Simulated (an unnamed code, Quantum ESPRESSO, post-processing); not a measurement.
# 1T-HgF2, 1 layer: response to a perpendicular field, part 5 of 6

Wanted: polarisability and gap of 1T-HgF2, 1 layer against a perpendicular field.

Quantum ESPRESSO 7.5; plane-wave DFT, PBE, GBRV ultrasoft pseudopotentials; geometry and cross-check by the unnamed code with PAW datasets.

So far. Step 13 (Band structure: field 0.4 V/Å): Upper empty bands that drop with the field can be states of the vacuum, held by the sawtooth; they depend on the cell's width. Step 13 (Band structure: field 0.4 V/Å): Along this path the valence top lies at Γ and the conduction bottom at Γ.

**14. Valence density**

plot_num = 0 writes the valence density.

The input, f0.rho.in:

```
&inputpp
  prefix = 'f0'
  outdir = './out'
  filplot = 'f0.rho.dat'
  plot_num = 0
/
```

Launch:

```sh
$ OMP_NUM_THREADS=1 mpirun -n 4 pp.x -in f0.rho.in > f0.rho.out
```

Numbers of over 12 decimals in the logs are rounded to 6 here.

What it wrote:

```text
[banner, memory and clock lines left out]
Program POST-PROC v.7.5 starts

          URL

     ./out/f0.save/

     IMPORTANT: XC functional enforced from input :
     Exchange-correlation= PBE
                           (   1   4   3   4   0   0   0)
     Any further DFT definition will be discarded
     Please, verify this is what you really want

     negative rho (up, down):  3.022E-04 0.000E+00

     Adding external electric field

     Computed dipole along edir(3) :
        Dipole                0.0000 Ry au,          0.0000 Debye
        Dipole field          0.0000 Ry au,

        Potential amp.       -0.0000 Ry
        Total length         34.8180 bohr

     Calling punch_plot, plot_num =   0
     Writing data to file  f0.rho.dat
     Message from routine chdens:
     namelist plot not found or invalid, exiting
```

Numbers from this step:

```
electrons by integration : 26.00 e
```

The valence density, planar mean oscillates, so the rows of the table below give means over windows of 0.5 Å about each position, cut where the curve ends. Its maxima inside the range that stand out by 2 % of the span (Å: e/Å³): 8.64: 0.854, 9.60: 0.834, 10.56: 0.854. Its minima: 9.06: 0.669, 10.13: 0.669.

Mean over planes. Table of valence density, planar mean by z; means over each step:

```
z (Å)  valence density, planar mean (e/Å³)
  5.5                               1.6e-5
  6.0                               9.5e-5
  6.5                               5.7e-4
  7.0                              0.00349
  7.5                               0.0251
  8.0                                0.196
  8.5                                0.723
  9.0                                0.719
  9.5                                0.791
 10.0                                0.712
 10.5                                0.797
 11.0                                0.383
 11.5                               0.0555
 12.0                              0.00738
 12.5                              0.00113
 13.0                               1.9e-4
 13.5                               3.2e-5
```

Valence density in the ca plane at fractional y = 0.333, with atoms of F within 0.2 Å of it. It is the smooth field of the valence electrons, not physical close to the nuclei.

Ten steps, logarithmic in the rise over the least value, from '0' (0.00 × 1e0 e/Å³) to '9' (8.98 × 1e0 e/Å³), each cell a mean:
```
00000000000000000012333221100000000000000000
00000000000000000024775210000000000000000000
00000000000000000137997310000000000000000000
00000000000000000137997310000000000000000000
00000000000000000025775210000000000000000000
00000000000000000012333211100000000000000000
00000000000000000000122222210000000000000000
00000000000000000000123333221000000000000000
00000000000000000000123333221000000000000000
00000000000000000000122332210000000000000000
```
Columns run along c (16.0 Å, from fractional 0.06 to 0.89 of the cell), rows up along a (3.7 Å). Atoms in or near the plane, at fractional coordinates: F at (0.45, 0.67).

The density integrates to 26.000 electrons, as the 26 of the input ask.

**15. Density by pp.x**

The input, f2.rho.in:

```
&inputpp
  prefix = 'f2'
  outdir = './out'
  filplot = 'f2.rho.dat'
  plot_num = 0
/
```

Launch:

```sh
$ OMP_NUM_THREADS=1 mpirun -n 4 pp.x -in f2.rho.in > f2.rho.out
```

**16. Charge moved by a field of 0.2 V/Å**

Numbers from this step:

| Item | Value |
| --- | --- |
| largest charge moved across a plane | 9.29e-4 e/Å² |
| dipole step | -0.4978 eV |

The planar mean oscillates, so the rows of the table below give means over windows of 0.5 Å about each position, cut where the curve ends. Its maxima inside the range that stand out by 2 % of the span (Å: e/Å³): 8.00: 6.2e-4, 8.74: 6.4e-4, 9.81: 1.0e-4, 10.77: -3.7e-4. Its minima: 8.42: 3.6e-4, 9.38: -1.0e-4, 10.45: -6.4e-4, 11.20: -6.2e-4.

Table of planar mean by z; means over each step:

```
z (Å)  planar mean (e/Å³)
  4.0              4.0e-8
  4.5              1.6e-7
  5.0              6.4e-7
  5.5              2.5e-6
  6.0              9.9e-6
  6.5              3.6e-5
  7.0              1.2e-4
  7.5              3.3e-4
  8.0              5.7e-4
  8.5              4.7e-4
  9.0              3.2e-4
  9.5             -2.8e-5
 10.0             -8.1e-5
 10.5             -5.2e-4
 11.0             -5.3e-4
 11.5             -4.5e-4
 12.0             -1.7e-4
 12.5             -5.4e-5
 13.0             -1.5e-5
 13.5             -3.7e-6
 14.0             -8.8e-7
 14.5             -2.1e-7
 15.0             -4.8e-8
```

Table of running integral, electrons below z by z:

```
z (Å)  running integral, electrons below z (e/Å²)
  4.5                                      6.1e-8
  5.0                                      2.4e-7
  5.5                                      9.8e-7
  6.0                                      3.9e-6
  6.5                                      1.5e-5
  7.0                                      5.2e-5
  7.5                                      1.6e-4
  8.0                                      4.2e-4
  8.5                                      6.6e-4
  9.0                                      9.1e-4
  9.5                                      9.0e-4
 10.0                                      9.3e-4
 10.5                                      7.0e-4
 11.0                                      4.7e-4
 11.5                                      1.9e-4
 12.0                                      6.0e-5
 12.5                                      1.7e-5
 13.0                                      4.2e-6
 13.5                                      1.0e-6
 14.0                                      2.4e-7
 14.5                                      5.5e-8
```

**17. Polarisability from the dipole between 0 and 0.1 V/A**

Numbers from this step:

- change of slope in the vacuum: 0.10000 eV/Å
- polarisability a cell: 2.332 Å³
- sheet polarisability 4πα/A: 2.488 Å

The change of the potential energy, second field less first by z:

z (Å), change of the potential energy, second field less first (eV) and a bar from the least value:
```
        0     -0.417 #######
        1     -0.735 
        2     -0.635 ##
        3     -0.535 ####
        4     -0.435 ######
        5     -0.335 ########
        6     -0.235 ##########
        7     -0.137 ############
        8     -0.052 ##############
        9     -0.010 ###############
       10      0.007 ###############
       11      0.040 ################
       12      0.119 ##################
       13      0.216 ####################
       14      0.316 ######################
       15      0.416 ########################
       16      0.516 ##########################
       17      0.616 ############################
       18      0.716 ##############################
       19     -0.018 ###############
```

**18. Dipole against field**

The dipole along the normal, dipole moment by applied field:

```
applied field (V/Å)  dipole along the normal, dipole moment (e·Å)
              0.000                                             0
              0.100                                        0.0162
              0.200                                        0.0324
              0.400                                        0.0648
```

**19. The same in the unnamed code: field 0.1 V/Å**

A second code with its own PAW datasets, on the same atoms.

Level of this step: plane-wave DFT, PBE, unnamed-code PAW (unnamed code).

The input, input.yaml:

```yaml
crystal:
  lattice:
    - [3.6880317683, 0.0, 0.0]
    - [-1.8440158842, 3.1939292013, 0.0]
    - [0.0, 0.0, 19.1925758578]
  atoms:
    - { symbol: F, position: [0.6666666667, 0.3333333333, 0.4479192506] }
    - { symbol: Hg, position: [0.0, 0.0, 0.4999999605] }
    - { symbol: F, position: [0.3333333333, 0.6666666667, 0.5520807889] }
kpoints:
  mp_grid: { grid: [12, 12, 1] }
hamiltonian:
  xc: pbe
scf:
  occupations: { method: fermi_dirac, width: 0.054 }
  convergence: { dr2_threshold: 1.0e-09 }
efield:
  axis: 3
  dipole_correction: true
  ramp_position: 0.97
  ramp_width: 0.04
  amplitude: 0.1
output:
  write_potential: true
  write_density: true
  volumetric_format: npy
```

Launch:

```sh
$ dft run input.yaml --threads 4 --pin off --max-ram 8192MiB --backend cpu --events-out ev --progress --plain --runs-dir out
```

What it wrote:

```text
[...]
Crystal: 3 atoms, lattice volume = 226.075 Å³
Basis set: ecut = 420 eV, 4433 PW (Γ)
Bands: 21, of which v1, the nominal top of the filled ones, is band 17 counted from 1 (16 counted from 0)
Symmetry: 6 space group operations
k-points: 19 of 144 (time reversal used)
[...]
SCF iter   1: F=—  HF=-15430.609679 eV  |F-HF|=—  |Δ(HF+E_count)|=         —  Δρ=5.26e-2  dr2=6.54e0  ethr=3.10e-3  p=0.021 e·Å  D=1.65e-2 V/Å  ΔV_dip=-0.32 eV  dr2_dipole=6.15e-5  V_vac-E_F(+/−)=7.79/6.42 eV  ⟨swp⟩=6.4  Hψ=1899  notcnv=0
[...]
SCF iter  10: F=-15428.663747 eV  HF=-15428.663747 eV  |F-HF|=5.28e-11  |Δ(HF+E_count)|=   8.80e-9  Δρ=3.85e-7  dr2=2.54e-10  ethr=2.94e-12  p=0.016 e·Å  D=1.30e-2 V/Å  ΔV_dip=-0.25 eV  dr2_dipole=1.43e-14  V_vac-E_F(+/−)=7.88/6.44 eV  ⟨swp⟩=4.7  Hψ=1244  notcnv=0
SCF 1 converged in 10 iterations: F = -15428.663747 eV  dr2 = 2.54e-10
[...]
SCF converged after 10 iterations
Free energy (F): -15428.663747 eV
[...]
Internal energy: -15428.663747 eV  (E = F + TS)
E sigma→0 (E₀):  -15428.663747 eV
Fermi energy:    -4.284835 eV
Dipole field:    D = 0.012987 V/Å  (p = 0.016226 e·Å, saw-weighted, corrected)
Work function:   not extracted (applied field tilts the vacuum); planar V_es + V_field profile in the machine report
[...]
--- Band table (eV; the first three rows and the last of 19) ---
  k-point 0: bands = [... 13 lower, -7.1438, -6.7732, -5.2693, -5.2693, -3.4206, 1.1593, 2.4456, 3.1924]
  k-point 1: bands = [... 13 lower, -6.9275, -6.7399, -5.3716, -5.2960, -3.2527, 1.2886, 2.5453, 3.2802]
  k-point 2: bands = [... 13 lower, -6.8515, -6.6669, -5.6325, -5.3579, -2.7938, 1.6480, 2.8409, 3.5369]
  k-point 18: bands = [... 13 lower, -7.2185, -7.2096, -5.8890, -5.8817, -0.4282, 4.3921, 4.6821, 4.7071]
```

It took 2.9 s on 4 threads; peak memory 0.46 GiB; 11 s of CPU time.

Read from the output:

- free energy: -15428.6637 eV
- Fermi energy: -4.285 eV
- gap by band count: 1.849 eV
- dipole along the normal: 0.01623 e·Å

At 0.1 V/Å the unnamed code's dipole is 0.0162 e Å against 0.0162 from pw.x.

**20. Cross-check with the unnamed code: field -0.1 V/Å**

input.yaml is the input of step 19 with these lines changed:

```diff
@@ -21,3 +21,3 @@
   ramp_width: 0.04
-  amplitude: 0.1
+  amplitude: -0.1
 output:
```

What it wrote:

```text
[...]
Crystal: 3 atoms, lattice volume = 226.075 Å³
Basis set: ecut = 420 eV, 4433 PW (Γ)
Bands: 21, of which v1, the nominal top of the filled ones, is band 17 counted from 1 (16 counted from 0)
Symmetry: 6 space group operations
k-points: 19 of 144 (time reversal used)
[...]
--- Band table (eV; the first three rows and the last of 19) ---
  k-point 0: bands = [... 13 lower, -7.1772, -6.8066, -5.3027, -5.3027, -3.4540, 1.1259, 2.4389, 3.2000]
  k-point 1: bands = [... 13 lower, -6.9609, -6.7733, -5.4050, -5.3294, -3.2861, 1.2552, 2.5382, 3.2880]
  k-point 2: bands = [... 13 lower, -6.8849, -6.7003, -5.6659, -5.3913, -2.8272, 1.6147, 2.8321, 3.5454]
  k-point 18: bands = [... 13 lower, -7.2519, -7.2430, -5.9224, -5.9151, -0.4616, 4.3587, 4.6487, 4.6737]
[key lines of the parts left out:]
SCF converged after 10 iterations
Free energy (F): -15428.663746 eV
Fermi energy:    -4.318236 eV
Dipole field:    D = -0.012979 V/Å  (p = -0.016216 e·Å, saw-weighted, corrected)
```

Wall time 2.9 s (4 threads); peak memory 0.46 GiB.

This step gave:

* Fermi energy: -4.318 eV
* dipole along the normal: -0.01622 e·Å

**21. Dipole against field, the unnamed code**

Dipole along the normal, dipole moment against applied field:

```
applied field (V/Å)  dipole along the normal, dipole moment (e·Å)
            -0.1000                                       -0.0162
             0.0000                                        6.6e-6
             0.1000                                        0.0162
```

[end of part 5 of 6]

[Logs are printed without paths, hosts, clocks, repeated set-up lines and the standing remarks that a program may print on its own settings, such as how far it seeks lower states.]

[Hosts, paths, dates, database ids (printed as entryN), source tags and the programs' standing remarks are cut or masked in the printed files.]

[Maps of the electrostatic potential energy from the unnamed code leave out the sawtooth potential of an applied field or a dipole correction, so their vacuum need not be flat; planar profiles and work functions include it.]
